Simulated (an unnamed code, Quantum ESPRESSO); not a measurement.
# Sr(100), 5 layers against a metal electrode, part 3 of 6

How does the Fermi level of Sr(100), 5 layers move as charge is added against a counter-electrode?

Quantum ESPRESSO 7.5; plane-wave DFT, LDA, GBRV ultrasoft pseudopotentials; geometry by the unnamed code with PAW datasets.

So far. Step 3 (Ground state: charge -0.0554 e): Inside the slab this potential holds the local part of the pseudopotentials, which can be repulsive at the nuclei; only its value in the vacuum has a meaning of its own. Step 3 (Ground state: charge -0.0554 e): Gauss's law asks for a slope of 180.95 q/A = -0.542 eV/Å in the gap; the run gives -0.534.

## (4) SCF with pw.x: charge -0.0277 e

The charge is stepped; where the run before has converged, its density is the start.

Input file q1.in:

```
&control
  prefix = 'q1'
  outdir = './out'
  pseudo_dir = './pseudo'
  calculation = 'scf'
  tprnfor = .true.
/
&system
  ibrav = 0
  nat = 5
  ntyp = 1
  ecutwfc = 40
  ecutrho = 200
  occupations = 'smearing'
  smearing = 'mv'
  degauss = 0.02
  assume_isolated = 'esm'
  esm_bc = 'bc3'
  tot_charge = -0.0277
/
&electrons
  conv_thr = 1e-08
  mixing_beta = 0.4
  electron_maxstep = 120
  mixing_mode = 'local-TF'
  startingpot = 'file'
/
ATOMIC_SPECIES
  Sr  87.6200  sr_lda_v1.uspp.F.UPF
CELL_PARAMETERS angstrom
  4.29920922960000 0.00000000000000 0.00000000000000
  0.00000000000000 4.29920922960000 0.00000000000000
  0.00000000000000 0.00000000000000 27.16000000000000
ATOMIC_POSITIONS crystal
  Sr  0.000000000000 0.000000000000 -0.165647098855
  Sr  0.500000000000 0.500000000000 -0.053717791055
  Sr  0.000000000000 0.000000000000 0.058211516745
  Sr  0.500000000000 0.500000000000 0.168108804200
  Sr  0.000000000000 0.000000000000 0.276103652610
K_POINTS automatic
  6 6 1 0 0 0
```

Run with:

```bash
cp -r out/q0.save out/q1.save
OMP_NUM_THREADS=1 mpirun -n 4 pw.x -nk 2 -in q1.in > q1.out
```

Output:

```text
[banner, memory and clock lines left out]
Program PWSCF v.7.5 starts
[...]
Message from routine setup:
[...]
number of electrons       =        50.03
     number of Kohn-Sham states=           30
     kinetic-energy cutoff     =      40.0000  Ry
     charge density cutoff     =     200.0000  Ry
[...]
number of k points=    10  Marzari-Vanderbilt smearing, width (Ry)=  0.0200
[...]
Dense  grid:   161879 G-vectors     FFT dimensions: (  40,  40, 240)
[...]
The initial density is read from file :
[...]
negative rho (up, down):  3.204E-01 0.000E+00
     Starting wfcs are   65 randomized atomic wfcs
[...]
negative rho (up, down):  3.212E-01 0.000E+00
[...]
estimated scf accuracy    <       3.90589611 Ry
[...]
negative rho (up, down):  3.208E-01 0.000E+00
[...]
estimated scf accuracy    <       0.60317403 Ry
[...]
negative rho (up, down):  3.209E-01 0.000E+00
[...]
estimated scf accuracy    <       0.19222870 Ry
[...]
negative rho (up, down):  3.209E-01 0.000E+00
[...]
estimated scf accuracy    <       0.27079807 Ry
[...]
negative rho (up, down):  3.206E-01 0.000E+00
[...]
estimated scf accuracy    <      12.27166791 Ry
[...]
negative rho (up, down):  3.205E-01 0.000E+00
[...]
estimated scf accuracy    <       0.19455843 Ry
[...]
negative rho (up, down):  3.205E-01 0.000E+00
[...]
estimated scf accuracy    <       0.21873583 Ry
[...]
negative rho (up, down):  3.206E-01 0.000E+00
[...]
estimated scf accuracy    <       0.14781033 Ry
[...]
negative rho (up, down):  3.208E-01 0.000E+00
[...]
estimated scf accuracy    <       0.05332320 Ry
[...]
negative rho (up, down):  3.205E-01 0.000E+00
[...]
estimated scf accuracy    <       0.03516211 Ry
[...]
negative rho (up, down):  3.203E-01 0.000E+00
[...]
estimated scf accuracy    <       0.02301675 Ry
[...]
negative rho (up, down):  3.202E-01 0.000E+00
[...]
estimated scf accuracy    <       0.35694098 Ry
[...]
negative rho (up, down):  3.202E-01 0.000E+00
[...]
estimated scf accuracy    <       0.08760666 Ry
[...]
negative rho (up, down):  3.205E-01 0.000E+00
[...]
estimated scf accuracy    <       0.05980250 Ry
[...]
negative rho (up, down):  3.203E-01 0.000E+00
[...]
estimated scf accuracy    <       0.03485157 Ry
[...]
negative rho (up, down):  3.203E-01 0.000E+00
[...]
estimated scf accuracy    <       0.01806605 Ry
[...]
negative rho (up, down):  3.205E-01 0.000E+00
[...]
estimated scf accuracy    <       0.03245488 Ry
[...]
negative rho (up, down):  3.206E-01 0.000E+00
[...]
estimated scf accuracy    <       0.00528402 Ry
[...]
negative rho (up, down):  3.206E-01 0.000E+00
[...]
estimated scf accuracy    <       0.00627673 Ry
[...]
negative rho (up, down):  3.206E-01 0.000E+00
[...]
estimated scf accuracy    <       0.00379773 Ry
[...]
negative rho (up, down):  3.206E-01 0.000E+00
[...]
estimated scf accuracy    <       0.00180450 Ry
[...]
negative rho (up, down):  3.206E-01 0.000E+00
[...]
estimated scf accuracy    <       0.00162809 Ry
[...]
negative rho (up, down):  3.206E-01 0.000E+00
[...]
estimated scf accuracy    <       0.00139068 Ry
[...]
negative rho (up, down):  3.206E-01 0.000E+00
[...]
estimated scf accuracy    <       0.00035680 Ry
[...]
negative rho (up, down):  3.207E-01 0.000E+00
[...]
estimated scf accuracy    <       0.00033065 Ry
[...]
negative rho (up, down):  3.206E-01 0.000E+00
[...]
estimated scf accuracy    <       0.00063242 Ry
[...]
negative rho (up, down):  3.206E-01 0.000E+00
[...]
estimated scf accuracy    <       0.00050509 Ry
[...]
negative rho (up, down):  3.206E-01 0.000E+00
[...]
estimated scf accuracy    <       0.00053672 Ry
[...]
negative rho (up, down):  3.205E-01 0.000E+00
[...]
estimated scf accuracy    <       0.00016566 Ry
[...]
negative rho (up, down):  3.206E-01 0.000E+00
[...]
estimated scf accuracy    <       0.00009550 Ry
[...]
negative rho (up, down):  3.206E-01 0.000E+00
[...]
estimated scf accuracy    <       0.00003425 Ry
[...]
negative rho (up, down):  3.206E-01 0.000E+00
[...]
estimated scf accuracy    <       0.00004087 Ry
[...]
negative rho (up, down):  3.206E-01 0.000E+00
[...]
estimated scf accuracy    <       0.00000286 Ry
[...]
negative rho (up, down):  3.206E-01 0.000E+00
[...]
estimated scf accuracy    <       0.00000889 Ry
[...]
negative rho (up, down):  3.206E-01 0.000E+00
[...]
estimated scf accuracy    <       0.00000275 Ry
[...]
negative rho (up, down):  3.206E-01 0.000E+00
[...]
estimated scf accuracy    <       0.00000023 Ry
[...]
negative rho (up, down):  3.206E-01 0.000E+00
[...]
estimated scf accuracy    <       0.00000122 Ry
[...]
negative rho (up, down):  3.206E-01 0.000E+00
[...]
estimated scf accuracy    <       0.00000019 Ry
[...]
negative rho (up, down):  3.206E-01 0.000E+00
[...]
estimated scf accuracy    <       0.00000006 Ry
[...]
negative rho (up, down):  3.206E-01 0.000E+00
[...]
estimated scf accuracy    <       0.00000015 Ry
[...]
negative rho (up, down):  3.206E-01 0.000E+00
[...]
estimated scf accuracy    <       0.00000011 Ry
[...]
negative rho (up, down):  3.206E-01 0.000E+00
[...]
the Fermi energy is    -1.7177 ev
!    total energy              =    -350.96868245 Ry
     estimated scf accuracy    <          9.5E-09 Ry
     smearing contrib. (-TS)   =      -0.00604881 Ry
     internal energy E=F+TS    =    -350.96263364 Ry
[...]
one-electron contribution =  -17359.72938220 Ry
     hartree contribution      =    8671.92466706 Ry
     xc contribution           =     -90.14534186 Ry
     ewald contribution        =    8426.98742337 Ry
     convergence has been achieved in  42 iterations
     negative rho (up, down):  3.206E-01 0.000E+00
[...]
Total force =     0.011187     Total SCF correction =     0.000294
[...]
```

Numbers from this step:

```
Fermi energy                                                   : -1.718 eV
vacuum line at the lower end of the cell, over the Fermi level : 2.665 eV
slope of the potential above                                   : -0.2676 eV/Å
vacuum line at the upper end of the cell, over the Fermi level : 1.719 eV
```

The electrode's potential over the Fermi level goes from 0.919 to 1.719 eV, the far face's from 2.681 to 2.665 eV.

## (5) Ground state

q2.in, as its differences from the input of step 4:

```diff
@@ -1,3 +1,3 @@
 &control
-  prefix = 'q1'
+  prefix = 'q2'
   outdir = './out'
@@ -18,3 +18,3 @@
   esm_bc = 'bc3'
-  tot_charge = -0.0277
+  tot_charge = 0.0
 /
```

Run with:

```bash
cp -r out/q1.save out/q2.save
OMP_NUM_THREADS=1 mpirun -n 4 pw.x -nk 2 -in q2.in > q2.out
```

Output:

```text
[banner, memory and clock lines left out]
Program PWSCF v.7.5 starts
[...]
Message from routine setup:
[...]
number of electrons       =        50.00
     number of Kohn-Sham states=           30
     kinetic-energy cutoff     =      40.0000  Ry
     charge density cutoff     =     200.0000  Ry
[...]
number of k points=    10  Marzari-Vanderbilt smearing, width (Ry)=  0.0200
[...]
Dense  grid:   161879 G-vectors     FFT dimensions: (  40,  40, 240)
[...]
The initial density is read from file :
[...]
negative rho (up, down):  3.204E-01 0.000E+00
     Starting wfcs are   65 randomized atomic wfcs
[...]
negative rho (up, down):  3.212E-01 0.000E+00
[...]
estimated scf accuracy    <       3.83183617 Ry
[...]
negative rho (up, down):  3.209E-01 0.000E+00
[...]
estimated scf accuracy    <       0.59129377 Ry
[...]
negative rho (up, down):  3.210E-01 0.000E+00
[...]
estimated scf accuracy    <       0.17346470 Ry
[...]
negative rho (up, down):  3.209E-01 0.000E+00
[...]
estimated scf accuracy    <       0.23387640 Ry
[...]
negative rho (up, down):  3.206E-01 0.000E+00
[...]
estimated scf accuracy    <       7.38955665 Ry
[...]
negative rho (up, down):  3.206E-01 0.000E+00
[...]
estimated scf accuracy    <       0.12977609 Ry
[...]
negative rho (up, down):  3.206E-01 0.000E+00
[...]
estimated scf accuracy    <       0.14774066 Ry
[...]
negative rho (up, down):  3.206E-01 0.000E+00
[...]
estimated scf accuracy    <       0.13934144 Ry
[...]
negative rho (up, down):  3.206E-01 0.000E+00
[...]
estimated scf accuracy    <       0.01752692 Ry
[...]
negative rho (up, down):  3.206E-01 0.000E+00
[...]
estimated scf accuracy    <       0.04611076 Ry
[...]
negative rho (up, down):  3.206E-01 0.000E+00
[...]
estimated scf accuracy    <       0.19452024 Ry
[...]
negative rho (up, down):  3.207E-01 0.000E+00
[...]
estimated scf accuracy    <       0.27154276 Ry
[...]
negative rho (up, down):  3.207E-01 0.000E+00
[...]
estimated scf accuracy    <       0.11979891 Ry
[...]
negative rho (up, down):  3.207E-01 0.000E+00
[...]
estimated scf accuracy    <       0.00944492 Ry
[...]
negative rho (up, down):  3.206E-01 0.000E+00
[...]
estimated scf accuracy    <       0.00942960 Ry
[...]
negative rho (up, down):  3.206E-01 0.000E+00
[...]
estimated scf accuracy    <       0.01589273 Ry
[...]
negative rho (up, down):  3.206E-01 0.000E+00
[...]
estimated scf accuracy    <       0.01128673 Ry
[...]
negative rho (up, down):  3.206E-01 0.000E+00
[...]
estimated scf accuracy    <       0.00135550 Ry
[...]
negative rho (up, down):  3.206E-01 0.000E+00
[...]
estimated scf accuracy    <       0.00135222 Ry
[...]
negative rho (up, down):  3.206E-01 0.000E+00
[...]
estimated scf accuracy    <       0.00059592 Ry
[...]
negative rho (up, down):  3.206E-01 0.000E+00
[...]
estimated scf accuracy    <       0.00097636 Ry
[...]
negative rho (up, down):  3.206E-01 0.000E+00
[...]
estimated scf accuracy    <       0.00104381 Ry
[...]
negative rho (up, down):  3.206E-01 0.000E+00
[...]
estimated scf accuracy    <       0.00029094 Ry
[...]
negative rho (up, down):  3.206E-01 0.000E+00
[...]
estimated scf accuracy    <       0.00023989 Ry
[...]
negative rho (up, down):  3.206E-01 0.000E+00
[...]
estimated scf accuracy    <       0.00013036 Ry
[...]
negative rho (up, down):  3.206E-01 0.000E+00
[...]
estimated scf accuracy    <       0.00010233 Ry
[...]
negative rho (up, down):  3.206E-01 0.000E+00
[...]
estimated scf accuracy    <       0.00010562 Ry
[...]
negative rho (up, down):  3.206E-01 0.000E+00
[...]
estimated scf accuracy    <       0.00013824 Ry
[...]
negative rho (up, down):  3.206E-01 0.000E+00
[...]
estimated scf accuracy    <       0.00012683 Ry
[...]
negative rho (up, down):  3.205E-01 0.000E+00
[...]
estimated scf accuracy    <       0.00010602 Ry
[...]
negative rho (up, down):  3.205E-01 0.000E+00
[...]
estimated scf accuracy    <       0.00008844 Ry
[...]
negative rho (up, down):  3.205E-01 0.000E+00
[...]
estimated scf accuracy    <       0.00002763 Ry
[...]
negative rho (up, down):  3.206E-01 0.000E+00
[...]
estimated scf accuracy    <       0.00001482 Ry
[...]
negative rho (up, down):  3.206E-01 0.000E+00
[...]
estimated scf accuracy    <       0.00000930 Ry
[...]
negative rho (up, down):  3.206E-01 0.000E+00
[...]
estimated scf accuracy    <       0.00001494 Ry
[...]
negative rho (up, down):  3.206E-01 0.000E+00
[...]
estimated scf accuracy    <       0.00000174 Ry
[...]
negative rho (up, down):  3.206E-01 0.000E+00
[...]
estimated scf accuracy    <       0.00000125 Ry
[...]
negative rho (up, down):  3.206E-01 0.000E+00
[...]
estimated scf accuracy    <       0.00000028 Ry
[...]
negative rho (up, down):  3.206E-01 0.000E+00
[...]
estimated scf accuracy    <       0.00000028 Ry
[...]
negative rho (up, down):  3.206E-01 0.000E+00
[...]
estimated scf accuracy    <       0.00000009 Ry
[...]
negative rho (up, down):  3.206E-01 0.000E+00
[...]
estimated scf accuracy    <       0.00000025 Ry
[...]
negative rho (up, down):  3.206E-01 0.000E+00
[...]
estimated scf accuracy    <       0.00000011 Ry
[...]
negative rho (up, down):  3.206E-01 0.000E+00
[...]
estimated scf accuracy    <       0.00000004 Ry
[...]
negative rho (up, down):  3.206E-01 0.000E+00
[...]
estimated scf accuracy    <       0.00000001 Ry
[...]
negative rho (up, down):  3.206E-01 0.000E+00
[...]
the Fermi energy is    -2.6402 ev
!    total energy              =    -350.96300832 Ry
     estimated scf accuracy    <          2.8E-09 Ry
     smearing contrib. (-TS)   =      -0.00587648 Ry
     internal energy E=F+TS    =    -350.95713184 Ry
[...]
one-electron contribution =  -17356.33372849 Ry
     hartree contribution      =    8668.52803590 Ry
     xc contribution           =     -90.13886262 Ry
     ewald contribution        =    8426.98742337 Ry
     convergence has been achieved in  45 iterations
     negative rho (up, down):  3.206E-01 0.000E+00
[...]
Total force =     0.011269     Total SCF correction =     0.000149
[...]
```

This step gave:

- Fermi energy: -2.640 eV
- vacuum line at the lower end of the cell, over the Fermi level: 2.658 eV
- slope of the potential above: 0.001596 eV/Å
- vacuum line at the upper end of the cell, over the Fermi level: 2.641 eV

The run needed 45 iterations to bring the estimated error under 1e-08 Ry.

The electrode's potential over the Fermi level goes from 1.719 to 2.641 eV, the far face's from 2.665 to 2.658 eV.

## (6) Self-consistent run: charge 0.0277 e

q3.in, as its differences from the input of step 5:

```diff
@@ -1,3 +1,3 @@
 &control
-  prefix = 'q2'
+  prefix = 'q3'
   outdir = './out'
@@ -18,3 +18,3 @@
   esm_bc = 'bc3'
-  tot_charge = 0.0
+  tot_charge = 0.0277
 /
```

Run with:

```bash
cp -r out/q2.save out/q3.save
OMP_NUM_THREADS=1 mpirun -n 4 pw.x -nk 2 -in q3.in > q3.out
```

Output:

```text
[banner, memory and clock lines left out]
Program PWSCF v.7.5 starts
[...]
Message from routine setup:
[...]
number of electrons       =        49.97
     number of Kohn-Sham states=           30
     kinetic-energy cutoff     =      40.0000  Ry
     charge density cutoff     =     200.0000  Ry
[...]
number of k points=    10  Marzari-Vanderbilt smearing, width (Ry)=  0.0200
[...]
Dense  grid:   161879 G-vectors     FFT dimensions: (  40,  40, 240)
[...]
The initial density is read from file :
[...]
negative rho (up, down):  3.204E-01 0.000E+00
     Starting wfcs are   65 randomized atomic wfcs
[...]
negative rho (up, down):  3.212E-01 0.000E+00
[...]
estimated scf accuracy    <       3.80737631 Ry
[...]
negative rho (up, down):  3.208E-01 0.000E+00
[...]
estimated scf accuracy    <       0.55740705 Ry
[...]
negative rho (up, down):  3.209E-01 0.000E+00
[...]
estimated scf accuracy    <       0.15869087 Ry
[...]
negative rho (up, down):  3.209E-01 0.000E+00
[...]
estimated scf accuracy    <       0.20097380 Ry
[...]
negative rho (up, down):  3.206E-01 0.000E+00
[...]
estimated scf accuracy    <       6.52309067 Ry
[...]
negative rho (up, down):  3.206E-01 0.000E+00
[...]
estimated scf accuracy    <       0.13643273 Ry
[...]
negative rho (up, down):  3.206E-01 0.000E+00
[...]
estimated scf accuracy    <       0.17079860 Ry
[...]
negative rho (up, down):  3.205E-01 0.000E+00
[...]
estimated scf accuracy    <       0.16030767 Ry
[...]
negative rho (up, down):  3.205E-01 0.000E+00
[...]
estimated scf accuracy    <       0.00974743 Ry
[...]
negative rho (up, down):  3.206E-01 0.000E+00
[...]
estimated scf accuracy    <       0.04748297 Ry
[...]
negative rho (up, down):  3.206E-01 0.000E+00
[...]
estimated scf accuracy    <       0.20521209 Ry
[...]
negative rho (up, down):  3.206E-01 0.000E+00
[...]
estimated scf accuracy    <       0.11862373 Ry
[...]
negative rho (up, down):  3.205E-01 0.000E+00
[...]
estimated scf accuracy    <       0.07888700 Ry
[...]
negative rho (up, down):  3.205E-01 0.000E+00
[...]
estimated scf accuracy    <       0.00594853 Ry
[...]
negative rho (up, down):  3.205E-01 0.000E+00
[...]
estimated scf accuracy    <       0.01649637 Ry
[...]
negative rho (up, down):  3.204E-01 0.000E+00
[...]
estimated scf accuracy    <       0.00462886 Ry
[...]
negative rho (up, down):  3.204E-01 0.000E+00
[...]
estimated scf accuracy    <       0.00406078 Ry
[...]
negative rho (up, down):  3.205E-01 0.000E+00
[...]
estimated scf accuracy    <       0.00019534 Ry
[...]
negative rho (up, down):  3.205E-01 0.000E+00
[...]
estimated scf accuracy    <       0.00121094 Ry
[...]
negative rho (up, down):  3.205E-01 0.000E+00
[...]
estimated scf accuracy    <       0.00127673 Ry
[...]
negative rho (up, down):  3.205E-01 0.000E+00
[...]
estimated scf accuracy    <       0.00165557 Ry
[...]
negative rho (up, down):  3.205E-01 0.000E+00
[...]
estimated scf accuracy    <       0.00107016 Ry
[...]
negative rho (up, down):  3.205E-01 0.000E+00
[...]
estimated scf accuracy    <       0.00056016 Ry
[...]
negative rho (up, down):  3.205E-01 0.000E+00
[...]
estimated scf accuracy    <       0.00079350 Ry
[...]
negative rho (up, down):  3.205E-01 0.000E+00
[...]
estimated scf accuracy    <       0.00095880 Ry
[...]
negative rho (up, down):  3.205E-01 0.000E+00
[...]
estimated scf accuracy    <       0.00103088 Ry
[...]
negative rho (up, down):  3.206E-01 0.000E+00
[...]
estimated scf accuracy    <       0.00088656 Ry
[...]
negative rho (up, down):  3.205E-01 0.000E+00
[...]
estimated scf accuracy    <       0.00006036 Ry
[...]
negative rho (up, down):  3.205E-01 0.000E+00
[...]
estimated scf accuracy    <       0.00011202 Ry
[...]
negative rho (up, down):  3.206E-01 0.000E+00
[...]
estimated scf accuracy    <       0.00011873 Ry
[...]
negative rho (up, down):  3.206E-01 0.000E+00
[...]
estimated scf accuracy    <       0.00000273 Ry
[...]
negative rho (up, down):  3.206E-01 0.000E+00
[...]
estimated scf accuracy    <       0.00001496 Ry
[...]
negative rho (up, down):  3.206E-01 0.000E+00
[...]
estimated scf accuracy    <       0.00000828 Ry
[...]
negative rho (up, down):  3.206E-01 0.000E+00
[...]
estimated scf accuracy    <       0.00000476 Ry
[...]
negative rho (up, down):  3.206E-01 0.000E+00
[...]
estimated scf accuracy    <       0.00000015 Ry
[...]
negative rho (up, down):  3.206E-01 0.000E+00
[...]
estimated scf accuracy    <       0.00000076 Ry
[...]
negative rho (up, down):  3.206E-01 0.000E+00
[...]
estimated scf accuracy    <       0.00000036 Ry
[...]
negative rho (up, down):  3.206E-01 0.000E+00
[...]
estimated scf accuracy    <       0.00000004 Ry
[...]
negative rho (up, down):  3.206E-01 0.000E+00
[...]
estimated scf accuracy    <       0.00000005 Ry
[...]
negative rho (up, down):  3.206E-01 0.000E+00
[...]
estimated scf accuracy    <       0.00000002 Ry
[...]
negative rho (up, down):  3.206E-01 0.000E+00
[...]
estimated scf accuracy    <       0.00000001 Ry
[...]
negative rho (up, down):  3.206E-01 0.000E+00
[...]
estimated scf accuracy    <       0.00000001 Ry
[...]
negative rho (up, down):  3.206E-01 0.000E+00
[...]
the Fermi energy is    -3.6307 ev
!    total energy              =    -350.95608180 Ry
     estimated scf accuracy    <          9.3E-10 Ry
     smearing contrib. (-TS)   =      -0.00572477 Ry
     internal energy E=F+TS    =    -350.95035704 Ry
[...]
one-electron contribution =  -17352.69246928 Ry
     hartree contribution      =    8664.88653276 Ry
     xc contribution           =     -90.13184388 Ry
     ewald contribution        =    8426.98742337 Ry
     convergence has been achieved in  43 iterations
     negative rho (up, down):  3.206E-01 0.000E+00
[...]
Total force =     0.011259     Total SCF correction =     0.000095
[...]
```

This step gave:

```
Fermi energy                                                   : -3.631 eV
vacuum line at the lower end of the cell, over the Fermi level : 2.655 eV
slope of the potential above                                   : 0.2717 eV/Å
vacuum line at the upper end of the cell, over the Fermi level : 3.631 eV
```

The electrode's potential over the Fermi level goes from 2.641 to 3.631 eV, the far face's from 2.658 to 2.655 eV.

[end of part 3 of 6]

[Logs are printed without paths, hosts, clocks, repeated set-up lines and the standing remarks that a program may print on its own settings, such as how far it seeks lower states.]

[Hosts, paths, dates, database ids (printed as entryN), source tags and the programs' standing remarks are cut or masked in the printed files.]

[Maps of the electrostatic potential energy from the unnamed code leave out the sawtooth potential of an applied field or a dipole correction, so their vacuum need not be flat; planar profiles and work functions include it.]
